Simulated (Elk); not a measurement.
# AlFe: spin-spiral energies

Spirals of any wavevector fit in the chemical cell when spin–orbit coupling is left out. What does E(q) of AlFe say of its order and magnons?

Calculated with Elk 11.2.3 (patched build); LDA (Perdew-Wang); all-electron APW+lo, Dirac cores, scalar-relativistic bands.

## 1. Set-up

It takes space group Pm-3m (No. 221, cubic). Conventional cell: a = 2.910 Å, b = 2.910 Å, c = 2.910 Å, α = 90.00°, β = 90.00°, γ = 90.00°. Al has 8 Fe at 2.52 Å nearest. Nearest to Fe lie 8 Al at 2.52 Å. Farther neighbours are not listed.

## 2. Run at q = 0

The energies of all spirals count from this run, made with the same spinor basis and mesh so that errors cancel.

The moments start as ferro +, on a cone 45° from z.

Moments are seeded by fields in the spheres (the last three columns under atoms), set against the wanted direction and reduced each loop.

Contents of elk.in:

```
tasks
  0

xctype
  3

rgkmax
  7.0

nempty
  14

swidth
  0.005

reducebf
  0.5

epsengy
  1e-06

maxscl
  100

lmaxi
  2

spinsprl
  .true.

spinpol
  .true.

vqlss
  0.000000 0.000000 0.000000

sppath
  './'

avec
  5.49910302266 0.00000000000 0.00000000000
  0.00000000000 5.49910302266 0.00000000000
  0.00000000000 0.00000000000 5.49910302266

atoms
  2
  'Al.in'
  1
  0.0000000000 0.0000000000 0.0000000000   0.000000 0.000000 0.000000
  'Fe.in'
  1
  0.5000000000 0.5000000000 0.5000000000   -0.098995 0.000000 -0.098995

ngridk
  8 8 8
```

Command:

```bash
> OMP_NUM_THREADS=2 elk
```

Numbers of over 12 decimals in the logs are rounded to 6 here.

Output:

```text
Warning(gndstate): core states of species 1 leak from the muffin-tin :   0.5100102830E-03

--- INFO.OUT ---
┌─────────────────────────┐
│ Elk code version 11.2.3 │
└─────────────────────────┘

All units are atomic (Hartree, Bohr, etc.)

┌─────────────────────────────────────────────────┐
│ Ground-state run starting from atomic densities │
└─────────────────────────────────────────────────┘

Lattice vectors :
   5.499103023       0.000000000       0.000000000
   0.000000000       5.499103023       0.000000000
   0.000000000       0.000000000       5.499103023

Reciprocal lattice vectors :
   1.142583669       0.000000000       0.000000000
   0.000000000       1.142583669       0.000000000
   0.000000000       0.000000000       1.142583669

Unit cell volume      :    166.2936126
Brillouin zone volume :    1.491640055

Muffin-tin inner radius fraction :   0.1000000000E-01

Nuclei treated as point charges

Species : 1 (Al)
 parameters loaded from : Al.in
 name : aluminium
 nuclear charge    :   -13.00000000
 electronic charge :    13.00000000
 atomic mass :    49184.33496
 muffin-tin radius :    2.200000000
 number of radial points in muffin-tin :    397
 inner part over the whole radius :   0.9634586160E-02
 number on inner part of muffin-tin    :    276
 approximate nuclear radius :   0.5839653600E-04
 number of mesh points to nuclear radius :    122
 atomic positions (lattice), magnetic fields (Cartesian) :
  1 :   0.00000000  0.00000000  0.00000000    0.00000000  0.00000000  0.00000000

Species : 2 (Fe)
 parameters loaded from : Fe.in
 name : iron
 nuclear charge    :   -26.00000000
 electronic charge :    26.00000000
 atomic mass :    101799.2075
 muffin-tin radius :    2.400000000
 number of radial points in muffin-tin :    497
 inner part over the whole radius :   0.9741561398E-02
 number on inner part of muffin-tin    :    350
 approximate nuclear radius :   0.7160107270E-04
 number of mesh points to nuclear radius :    166
 atomic positions (lattice), magnetic fields (Cartesian) :
  1 :   0.50000000  0.50000000  0.50000000   -0.09899500  0.00000000 -0.09899500

Total number of atoms per unit cell :    2
Total muffin-tin volume :    102.5080739
 ratio of muffin-tin to unit cell volume :   0.6164282097

Spin treatment :
 spin-polarised
 global magnetic field (Cartesian) :    0.000000000       0.000000000       0.000000000
 non-collinear magnetisation
 spin-spiral state assumed
  q-vector (lattice)   :    0.000000000       0.000000000       0.000000000
  q-vector (Cartesian) :    0.000000000       0.000000000       0.000000000
  q-vector length      :    0.000000000

Number of Bravais lattice symmetries :   48
Number of crystal symmetries         :   48
Crystal has inversion symmetry
Real symmetric eigensolver will be used

k-point grid :      8     8     8
k-point offset :    0.000000000       0.000000000       0.000000000
k-point set is reduced with full crystal symmetry group
Total number of k-points :       35

Muffin-tin radius times maximum |G+k| :    7.000000000
 using average radius
Maximum |G+k| for APW functions       :    3.043478261
Maximum (1/2)|G+k|²                   :    4.631379962
Maximum |G| for potential and density :    12.00000000
Constant for pseudocharge density :    7
 order of it for each species :   14  14
 order of it for pair densities of each species (exact exchange by exxq0 0: 14) :    8  11
Radial integration step length :    1

G-vector grid sizes :     24    24    24
Number of G-vectors :     4945

Maximum angular momentum used for
 APW functions            :    8
 outer part of muffin-tin :    6
 inner part of muffin-tin :    2

Total nuclear charge    :   -39.00000000
Total core charge       :    14.00000000
Total valence charge    :    25.00000000
Total excess charge     :    0.000000000
Total electronic charge :    39.00000000

Effective Wigner radius, rₛ :    1.005944724

Number of empty states         :     28
Total number of valence states :     82
Total number of core states    :     14

Third-order local-orbitals added for an l without core states : T
Total number of local-orbitals :     33

Exchange-correlation functional :      3     0     0
 Perdew-Wang/Ceperley-Alder, Phys. Rev. B 45, 13244 (1992)
 gradient requirement :    0
 local density approximation (LDA)

Smearing type :    3
 Fermi-Dirac
Smearing width :   0.5000000000E-02
Effective electronic temperature (K) :    1578.875124

Mixing type :    3
 Broyden mixing, J. Phys. A: Math. Gen. 17, L317 (1984)

Kohn-Sham potential initialised from atomic data

┌──────────────────────────────┐
│ Self-consistent loop started │
└──────────────────────────────┘

┌─────────────────┐
│ Loop number : 1 │
└─────────────────┘

Energies :
 Fermi                       :     0.215587
 sum of occupied eigenvalues :     -865.72433924210
 electron kinetic            :      1529.4210568379
 core electron kinetic       :      1325.6134055955
 Coulomb                     :     -2970.5899038006
 Coulomb potential           :     -2295.9052920539
 nuclear-nuclear             :     -267.28223373280
 electron-nuclear            :     -3119.8876133478
 Hartree                     :      416.57994327999
 Madelung                    :     -1822.6372577737
 xc potential                :     -99.141296921159
 xc effective B-field        :    -0.69563394796889E-01
 external B-field            :      0.000000
 exchange                    :     -68.317303909510
 correlation                 :     -3.225083
 electron entropic           :    -0.58917028612136E-02
 total energy                :     -1512.7171256468
 (external B-field energy excluded from total)

Density of states at Fermi energy :    74.84211665
 (states/Hartree/unit cell)

Estimated indirect band gap :   0.1514467232E-02
 from k-point 23 to k-point 22
Estimated direct band gap   :   0.1987580746E-02
 at k-point 23

Charges :
 core                        :    14.00000000
 valence                     :    25.00000000
 interstitial                :    2.245367082
 muffin-tins (core leakage)
  species : 1 (Al)
   atom 1                    :    11.30122211     (  0.5493683109E-03)
  species : 2 (Fe)
   atom 1                    :    25.45341080     ( -0.3613843514E-05)
 total in muffin-tins        :    36.75463292
 total calculated charge     :    38.99952433
 total charge                :    39.00000000
 error                       :   0.4756666572E-03

Moments :
 interstitial                :  -0.4392431992E-01  0.2236931873E-10 -0.4392429916E-01
 muffin-tins
  species : 1 (Al)
   atom 1                    :  -0.4667516657E-01  0.2194121952E-10 -0.4667515665E-01
  species : 2 (Fe)
   atom 1                    :    1.374414375     -0.9323271684E-09   1.374414580
 total in muffin-tins        :    1.327739209     -0.9103859489E-09   1.327739424
 total moment                :    1.283814889     -0.8880166301E-09   1.283815124

┌─────────────────┐
│ Loop number : 2 │
└─────────────────┘

Energies :
 Fermi                       :     0.216939
 sum of occupied eigenvalues :     -865.68208010906
 electron kinetic            :      1529.4181067444
 core electron kinetic       :      1325.6658255715
 Coulomb                     :     -2970.5271535014
 Coulomb potential           :     -2295.9827105685
 nuclear-nuclear             :     -267.28223373280
 electron-nuclear            :     -3119.6829540927
 Hartree                     :      416.43803432413
 Madelung                    :     -1822.5357982172
 xc potential                :     -99.019779097260
 xc effective B-field        :    -0.69524546649619E-01
 external B-field            :      0.000000
 exchange                    :     -68.309706115142
 correlation                 :     -3.224832
 electron entropic           :    -0.58926781083432E-02
 total energy                :     -1512.6494775744
 (external B-field energy excluded from total)

Density of states at Fermi energy :    74.86097914
 (states/Hartree/unit cell)

Estimated indirect band gap :   0.1472423223E-02
 from k-point 23 to k-point 22
Estimated direct band gap   :   0.1951388546E-02
 at k-point 23

Charges :
 core                        :    14.00000000
 valence                     :    25.00000000
 interstitial                :    2.249400533
 muffin-tins (core leakage)
  species : 1 (Al)
   atom 1                    :    11.30457739     (  0.5488251964E-03)
  species : 2 (Fe)
   atom 1                    :    25.44602208     ( -0.3613843337E-05)
 total in muffin-tins        :    36.75059947
 total calculated charge     :    38.99952464
 total charge                :    39.00000000
 error                       :   0.4753575885E-03

Moments :
 interstitial                :  -0.4375402467E-01 -0.2494864273E-07 -0.4375402803E-01
 muffin-tins
  species : 1 (Al)
   atom 1                    :  -0.4671254598E-01 -0.2087392939E-07 -0.4671253919E-01
  species : 2 (Fe)
   atom 1                    :    1.374279260      0.4096808169E-07   1.374279501
 total in muffin-tins        :    1.327566714      0.2009415230E-07   1.327566962
 total moment                :    1.283812690     -0.4854490428E-08   1.283812934

RMS change in Kohn-Sham potential (target) :   0.2370103246     (  0.1000000000E-05)
Absolute change in total energy (target)   :   0.6764807246E-01 (  0.1000000000E-05)

[... loops 3 to 20 left out ...]

┌──────────────────┐
│ Loop number : 21 │
└──────────────────┘

Energies :
 Fermi                       :     0.299382
 sum of occupied eigenvalues :     -862.93120988541
 electron kinetic            :      1529.1401804639
 core electron kinetic       :      1325.9455206587
 Coulomb                     :     -2970.2481942132
 Coulomb potential           :     -2297.5939725639
 nuclear-nuclear             :     -267.28223373280
 electron-nuclear            :     -3117.4823282056
 Hartree                     :      414.51636772522
 Madelung                    :     -1821.4512079312
 xc potential                :     -94.468241927873
 xc effective B-field        :    -0.91758547684120E-02
 external B-field            :      0.000000
 exchange                    :     -68.189216136728
 correlation                 :     -3.226200
 electron entropic           :    -0.53391107148716E-02
 total energy                :     -1512.5287686652
 (external B-field energy excluded from total)

Density of states at Fermi energy :    64.62907458
 (states/Hartree/unit cell)

Estimated indirect band gap :   0.9712199953E-03
 from k-point 11 to k-point 12
Estimated direct band gap   :   0.5244723695E-02
 at k-point 16

Charges :
 core                        :    14.00000000
 valence                     :    25.00000000
 interstitial                :    2.308794794
 muffin-tins (core leakage)
  species : 1 (Al)
   atom 1                    :    11.38755855     (  0.5100102829E-03)
  species : 2 (Fe)
   atom 1                    :    25.30364665     ( -0.3613843328E-05)
 total in muffin-tins        :    36.69120521
 total calculated charge     :    38.99955191
 total charge                :    39.00000000
 error                       :   0.4480876493E-03

Moments :
 interstitial                :  -0.6791867537E-02 -0.3295766886E-05 -0.6796197533E-02
 muffin-tins
  species : 1 (Al)
   atom 1                    :  -0.1673191208E-01 -0.7728991663E-05 -0.1673322017E-01
  species : 2 (Fe)
   atom 1                    :   0.5026695773      0.1765986163E-03  0.5027091293
 total in muffin-tins        :   0.4859376652      0.1688696246E-03  0.4859759091
 total moment                :   0.4791457977      0.1655738577E-03  0.4791797116

RMS change in Kohn-Sham potential (target) :   0.6484497601E-07 (  0.1000000000E-05)
Absolute change in total energy (target)   :   0.5031185992E-06 (  0.1000000000E-05)

Convergence targets achieved

┌──────────────────┐
│ Loop number : 22 │
└──────────────────┘

Energies :
 Fermi                       :     0.299382
 sum of occupied eigenvalues :     -862.93121003829
 electron kinetic            :      1529.1401805104
 core electron kinetic       :      1325.9455206114
 Coulomb                     :     -2970.2481943873
 Coulomb potential           :     -2297.5939724452
 nuclear-nuclear             :     -267.28223373280
 electron-nuclear            :     -3117.4823286646
 Hartree                     :      414.51636801013
 Madelung                    :     -1821.4512081647
 xc potential                :     -94.468242217075
 xc effective B-field        :    -0.91758881870002E-02
 external B-field            :      0.000000
 exchange                    :     -68.189216173601
 correlation                 :     -3.226200
 electron entropic           :    -0.53391067326412E-02
 total energy                :     -1512.5287688234
 (external B-field energy excluded from total)

Density of states at Fermi energy :    64.62902717
 (states/Hartree/unit cell)

Estimated indirect band gap :   0.9712200196E-03
 from k-point 11 to k-point 12
Estimated direct band gap   :   0.5244727004E-02
 at k-point 16

Charges :
 core                        :    14.00000000
 valence                     :    25.00000000
 interstitial                :    2.308794790
 muffin-tins (core leakage)
  species : 1 (Al)
   atom 1                    :    11.38755856     (  0.5100102830E-03)
  species : 2 (Fe)
   atom 1                    :    25.30364665     ( -0.3613843640E-05)
 total in muffin-tins        :    36.69120521
 total calculated charge     :    38.99955191
 total charge                :    39.00000000
 error                       :   0.4480876447E-03

Moments :
 interstitial                :  -0.6791923539E-02 -0.3512472862E-05 -0.6796299740E-02
 muffin-tins
  species : 1 (Al)
   atom 1                    :  -0.1673198529E-01 -0.8263617210E-05 -0.1673340763E-01
  species : 2 (Fe)
   atom 1                    :   0.5026688274      0.1926668971E-03  0.5027118141
 total in muffin-tins        :   0.4859368421      0.1844032799E-03  0.4859784065
 total moment                :   0.4791449186      0.1808908070E-03  0.4791821067

┌──────────────────────────────┐
│ Self-consistent loop stopped │
└──────────────────────────────┘

Warning : core states of species 1 leak from the muffin-tin :   0.5100102830E-03

Wrote STATE.OUT
```

The job ended after 95 s (2 threads of Intel Xeon Platinum 8559C (Emerald Rapids), shared host; peak memory 0.1 GiB; 3 min of CPU time).

Numbers from this step:

* density of states at the Fermi level: 2.375 states/eV/cell
* moment between the spheres: -0.006792, 0, -0.006796 μB
* magnetization: 0.4791, 0, 0.4792 μB
* final state: ferromagnetic
* largest moment: 0.7109 μB

After 22 cycles the largest moment stands at 0.711 μB.

[end of part 1 of 2]

[Logs and program files are shortened in this print: banners, set-up blocks, solver, clock and traceback lines can be left out without a mark of their own.]

[Logs are printed without paths, hosts, clocks, repeated set-up lines and the standing remarks that a program may print on its own settings, such as how far it seeks lower states.]

[Hosts, paths, dates, database ids (printed as entryN), source tags and the programs' standing remarks are cut or masked in the printed files.]

[Where a cell is said to come from a database of computed structures, the database is the Materials Project.]
